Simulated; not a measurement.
## Sn wire along [110], 36 atoms a period, H-terminated: bands by functional and under strain

What gap, if any, does the Sn wire along [110], 36 atoms a period, H-terminated have, and how does it change with the functional and under strain?

Method: DFT PBE, plane waves, PAW; relaxation of a wire's period; PAW set soft_1, in the first sound run; inputs show where later runs differ.

Most raw output is cut from this account.

### Step 1. Starting point

The cell holds 56 atoms: 36 Sn and 20 H. Its edges and angles: a = 27.108 Å, b = 26.116 Å, c = 4.702 Å, α = 90.0°, β = 90.0°, γ = 90.0°. Vacuum lies along a and b. The structure's axis is c.

### Step 2. Relaxing the period

Band widths follow the bond lengths, so the wire is relaxed first. The atoms and the third cell vector are free; the box across stays fixed as vacuum. A Fermi-Dirac smearing is set since the result may be a metal. The pressure printed is a third of the stress's trace over the whole box, vacuum included; only the stress along the axis is relaxed.

Input file input.yaml:

```yaml
crystal:
  lattice:
    - [27.108, 0.0, 0.0]
    - [0.0, 26.116, 0.0]
    - [0.0, 0.0, 4.7022600949]
  atoms:
    - { symbol: Sn, position: [0.162695993, 0.545006479, 0.0] }
    - { symbol: H, position: [0.186752988, 0.689745301, 0.0] }
    - { symbol: Sn, position: [0.224024752, 0.635032901, 0.0] }
    - { symbol: Sn, position: [0.224024752, 0.454980057, 0.0] }
    - { symbol: Sn, position: [0.408011029, 0.545006479, 0.0] }
    - { symbol: Sn, position: [0.408011029, 0.725059324, 0.0] }
    - { symbol: H, position: [0.432068024, 0.869798145, 0.0] }
    - { symbol: Sn, position: [0.469339788, 0.635032901, 0.0] }
[... 44 atom lines left out ...]
    - { symbol: Sn, position: [0.653326065, 0.184900789, 0.0] }
    - { symbol: Sn, position: [0.653326065, 0.364953634, 0.0] }
    - { symbol: H, position: [0.690597829, 0.13018839, 0.0] }
    - { symbol: Sn, position: [0.714654824, 0.274927212, 0.0] }
kpoints:
  mp_grid: { grid: [1, 1, 18] }
scf:
  occupations: { method: fermi_dirac, width: 0.05 }
hamiltonian:
  xc: pbe
  pseudopotentials: { kind: paw, paw: { folder: soft_1 } }
relax:
  cell: { fix: [a, b, alpha, beta, gamma] }
  max_steps: 45
  f_tol: 0.03
```

Command:

```sh
$ dft run input.yaml --threads 16 --pin off --max-ram 61440MiB --backend cuda --events-out ev --progress --plain --runs-dir out --max-vram 78GiB
```

Wall time 24 s (1 × NVIDIA GB200 with 16 threads of Arm Neoverse V2, shared host); peak memory 1.9 GiB.

The steps of the relaxation:

```
step  energy less that of the first step (eV)  largest force component (eV/Å)  pressure (GPa)  volume (Å³)
   1                                   0.0000                          0.2013           -0.25      3328.98
   2                                   0.4877                          1.0115            0.29      3346.11
   3                                  -0.1322                          0.0752           -0.06      3347.91
   4                                  -0.1381                          0.0115           -0.02      3348.57
   5                                  -0.1396                          0.0115           -0.02      3348.57
```

Relaxation step 2 was tried and not accepted.

The run keeps the 4 symmetry operations that it works with, so distortions that break them were not tested.

```
cell as run  before  after  change
      c (Å)   4.702  4.730  +0.6 %
```

The atoms that moved most (Å, along periodic axes as changes of fractional coordinates times the final cell, across vacuum about the mean position):

```
atom      dx      dy     dz  length
 H42  -0.078   0.048  0.000   0.091
 H48   0.078   0.048  0.000   0.091
 H41  -0.072  -0.055  0.000   0.091
  H2   0.072  -0.055  0.000   0.091
 H13  -0.053  -0.071  0.000   0.088
 H24   0.053  -0.071  0.000   0.088
Sn28   0.053  -0.066  0.000   0.084
Sn12  -0.053  -0.066  0.000   0.084
```

Numbers from this step:

* energy at zero smearing: -217182.8781 eV
* cell length along the wire: 4.730 Å

The cell's length comes to 4.730 Å with spin left out.

### Step 3. Bands of the perfect wire

This step: DFT PBE, plane waves, PAW; bands of a perfect wire; PAW set soft_1.

At the relaxed period the bands are computed along the axis; those that cross an energy going forward count the channels that a perfect wire would open there.

Input file input.yaml:

```yaml
crystal:
  lattice:
    - [27.108, 0.0, 0.0]
    - [0.0, 26.116, 0.0]
    - [0.0, 0.0, 4.7299423904]
  atoms:
    - { symbol: Sn, position: [0.164929712, 0.544811067, 0.0] }
    - { symbol: H, position: [0.189403904, 0.687638877, 0.0] }
    - { symbol: Sn, position: [0.226261024, 0.632906552, 0.0] }
    - { symbol: Sn, position: [0.226478608, 0.456847052, 0.0] }
    - { symbol: Sn, position: [0.408147905, 0.545024255, 0.0] }
    - { symbol: Sn, position: [0.408507437, 0.724394779, 0.0] }
    - { symbol: H, position: [0.433224319, 0.867171275, 0.0] }
    - { symbol: Sn, position: [0.469517282, 0.634802772, 0.0] }
[... 44 atom lines left out ...]
    - { symbol: Sn, position: [0.651475114, 0.186890677, 0.0] }
    - { symbol: Sn, position: [0.652484034, 0.365356791, 0.0] }
    - { symbol: H, position: [0.688706644, 0.132486154, 0.0] }
    - { symbol: Sn, position: [0.71202847, 0.275300559, 0.0] }
kpoints:
  mp_grid: { grid: [1, 1, 17] }
  band_path: { path: ["Γ", Z], npoints: 90 }
scf:
  occupations: { method: fermi_dirac, width: 0.05 }
hamiltonian:
  xc: pbe
  pseudopotentials: { kind: paw, paw: { folder: soft_1 } }
output:
  dos: { e_range: [-5, 4] }
  write_potential: true
  write_density: true
  volumetric_format: npy
```

Elapsed: 37 s, on 1 × NVIDIA GB200 with 16 threads; peak memory 4.7 GiB.

This step gave:

```
energy at zero smearing                 : -217182.8779 eV
band gap on the path through both edges : 0.3799 eV
```

Electronic bands along the path, in eV, zero at the Fermi level; v1 is the highest filled band, c1 the lowest empty one:

```
  point     v4     v3     v2     v1    c1    c2    c3    c4
      Γ  -0.69  -0.61  -0.38  -0.19  0.19  0.44  0.45  0.60
halfway  -1.00  -0.92  -0.89  -0.80  1.06  1.10  1.57  1.60
      Z  -1.33  -1.33  -1.27  -1.27  0.83  0.83  1.39  1.39
```

The gap is 0.380 eV, with spin left out.

On this path the gap is direct, 0.38 eV, with the valence top at Γ and the conduction bottom at Γ.

### Step 4. Another level of theory, cutoff 500 eV, k-mesh 1×1×13

This step: DFT r2SCAN, plane waves, PAW; bands of a perfect wire at the PBE geometry; PAW set soft_1.

The atoms stay at the PBE geometry and the functional changes. r2SCAN also reads the kinetic-energy density; it often gives larger moments and wider gaps than PBE, at a higher cost. Against the first PBE run of this kind, the cutoff is 500 eV against 420 and the mesh along the wire has 13 points against 17.

Changes to input.yaml since step 3:

```diff
@@ -63,3 +63,3 @@
 kpoints:
-  mp_grid: { grid: [1, 1, 17] }
+  mp_grid: { grid: [1, 1, 13] }
   band_path: { path: ["Γ", Z], npoints: 90 }
@@ -68,8 +68,3 @@
 hamiltonian:
-  xc: pbe
+  xc: r2scan
   pseudopotentials: { kind: paw, paw: { folder: soft_1 } }
-output:
-  dos: { e_range: [-5, 4] }
-  write_potential: true
-  write_density: true
-  volumetric_format: npy
```

Run time: 45 s. Hardware: 1 × NVIDIA GB200 with 16 threads; peak memory 6 GiB; 2.9 min of CPU time.

Numbers from this step:

- energy at zero smearing: -217702.7443 eV
- band gap on the path through both edges: 0.6479 eV

The electronic bands at the labelled points (eV, zero at the Fermi level; v1 is the highest filled band, c1 the lowest empty one):

```
  point     v4     v3     v2     v1    c1    c2    c3    c4
      Γ  -0.85  -0.77  -0.53  -0.32  0.32  0.53  0.54  0.70
halfway  -1.17  -1.10  -1.06  -0.96  1.17  1.22  1.63  1.66
      Z  -1.53  -1.53  -1.47  -1.47  0.93  0.93  1.46  1.46
```

The gap is 0.648 eV, against 0.380 eV under PBE at the relaxed period.

### Step 5. Strain along the wire, period over the relaxed period 1.03, k-mesh 1×1×13

This step: DFT PBE, plane waves, PAW; relaxation at a fixed period; PAW set soft_1.

The period is set to 1.03 times the relaxed one and the atoms relax within it: strain changes bond lengths and angles, which shifts the bands against each other. Against the first PBE run of this kind, the mesh along the wire has 13 points against 17.

The cell differs from the one that the last finished run ended in (c 4.730 → 4.872 Å).

Changes to input.yaml since step 4:

```diff
@@ -4,3 +4,3 @@
     - [0.0, 26.116, 0.0]
-    - [0.0, 0.0, 4.7299423904]
+    - [0.0, 0.0, 4.8718406621]
   atoms:
@@ -68,3 +68,8 @@
 hamiltonian:
-  xc: r2scan
+  xc: pbe
   pseudopotentials: { kind: paw, paw: { folder: soft_1 } }
+relax:
+  max_steps: 40
+  f_tol: 0.02
+output:
+  stress: true
```

Run time: 37 s. Hardware: 1 × NVIDIA GB200 with 16 threads; peak memory 2.4 GiB; 4 min of CPU time.

Relaxation path:

```
step  energy less that of the first step (eV)  largest force component (eV/Å)
   1                                   0.0000                          0.3692
   2                                   0.3165                          1.1363
   3                                  -0.1359                          0.0519
   4                                  -0.1392                          0.0213
   5                                  -0.1401                          0.0039
```

Relaxation step 2 was tried and not accepted.

The run keeps the 4 symmetry operations that it works with, so distortions that break them were not tested.

The atoms that moved most (Å):

```
atom      dx      dy      dz  length
 H18   0.118  -0.005  -0.039   0.124
 H44   0.118  -0.005   0.039   0.124
 H17  -0.118  -0.005   0.039   0.124
 H47  -0.118  -0.005  -0.039   0.124
 Sn4   0.119  -0.003   0.000   0.120
Sn40  -0.119  -0.003   0.000   0.120
 Sn3   0.118  -0.003   0.000   0.118
Sn39  -0.118  -0.003   0.000   0.118
```

This step gave:

| Property | Result |
| --- | --- |
| energy at zero smearing | -217182.6569 eV |
| band gap on the path through both edges | 0.4071 eV |

The electronic bands at the labelled points (eV, zero at the Fermi level; v1 is the highest filled band, c1 the lowest empty one):

```
  point     v4     v3     v2     v1    c1    c2    c3    c4
      Γ  -0.55  -0.49  -0.40  -0.21  0.20  0.39  0.40  0.55
halfway  -0.81  -0.72  -0.68  -0.64  1.24  1.27  1.75  1.77
      Z  -1.13  -1.13  -1.09  -1.09  1.05  1.05  1.59  1.59
```

The gap is 0.407 eV, against 0.380 eV under PBE at the relaxed period.

### Step 6. Strain along the wire, period over the relaxed period 1.06, k-mesh 1×1×12

The period is set to 1.06 times the relaxed one and the atoms relax within it: strain changes bond lengths and angles, which shifts the bands against each other. Against the first PBE run of this kind, the mesh along the wire has 12 points against 17.

The cell differs from the one that the last finished run ended in (c 4.872 → 5.014 Å).

Changes to input.yaml since step 5:

```diff
@@ -4,3 +4,3 @@
     - [0.0, 26.116, 0.0]
-    - [0.0, 0.0, 4.8718406621]
+    - [0.0, 0.0, 5.0137389338]
   atoms:
@@ -63,3 +63,3 @@
 kpoints:
-  mp_grid: { grid: [1, 1, 13] }
+  mp_grid: { grid: [1, 1, 12] }
   band_path: { path: ["Γ", Z], npoints: 90 }
```

It took 35 s on 1 × NVIDIA GB200 with 16 threads; peak memory 2.4 GiB.

The steps of the relaxation:

```
step  energy less that of the first step (eV)  largest force component (eV/Å)
   1                                   0.0000                          0.6727
   2                                   0.1520                          1.2434
   3                                  -0.4162                          0.1246
   4                                  -0.4776                          0.0374
   5                                  -0.4822                          0.0571
   6                                  -0.4910                          0.0081
```

Relaxation step 2 was tried and not accepted.

The run keeps the 4 symmetry operations that it works with, so distortions that break them were not tested.

The atoms that moved most (Å):

```
atom      dx      dy      dz  length
 H47  -0.231  -0.009  -0.079   0.245
 H17  -0.231  -0.009   0.079   0.245
 H44   0.231  -0.009   0.079   0.245
 H18   0.231  -0.009  -0.079   0.245
 Sn4   0.239  -0.005   0.000   0.239
Sn40  -0.239  -0.005   0.000   0.239
 Sn3   0.235  -0.004   0.000   0.235
Sn39  -0.235  -0.004   0.000   0.235
```

Numbers from this step:

| Item | Value |
| --- | --- |
| energy at zero smearing | -217182.0551 eV |
| band gap on the path through both edges | 0.3446 eV |

The gap is 0.345 eV, against 0.380 eV under PBE at the relaxed period.

### Step 7. What came out

```yaml
cell_length_pbe: 4.730 Å
gap_pbe: 0.380 eV
gap_r2scan: 0.648 eV
gap_period_scaled_by_1p03: 0.407 eV
gap_period_scaled_by_1p06: 0.345 eV
```

What this shows: Under PBE the cell's length is 4.73 Å, and a gap of 0.38 eV makes it a semiconductor. At the relaxed period the wire is gapped under every functional, from 0.38 eV (PBE) to 0.65 eV (r2SCAN). Weak screening in one dimension makes quasiparticle gaps larger than the semilocal gaps, as a rule. Where the gap is under about 0.35 eV, the smearing of 0.05 eV partly fills the band edges in the SCF.

[Logs are printed without paths, hosts, clocks, repeated set-up lines and the standing remarks that a program may print on its own settings, such as how far it seeks lower states.]

[Hosts, paths, dates, database ids (printed as entryN), source tags and the programs' standing remarks are cut or masked in the printed files.]
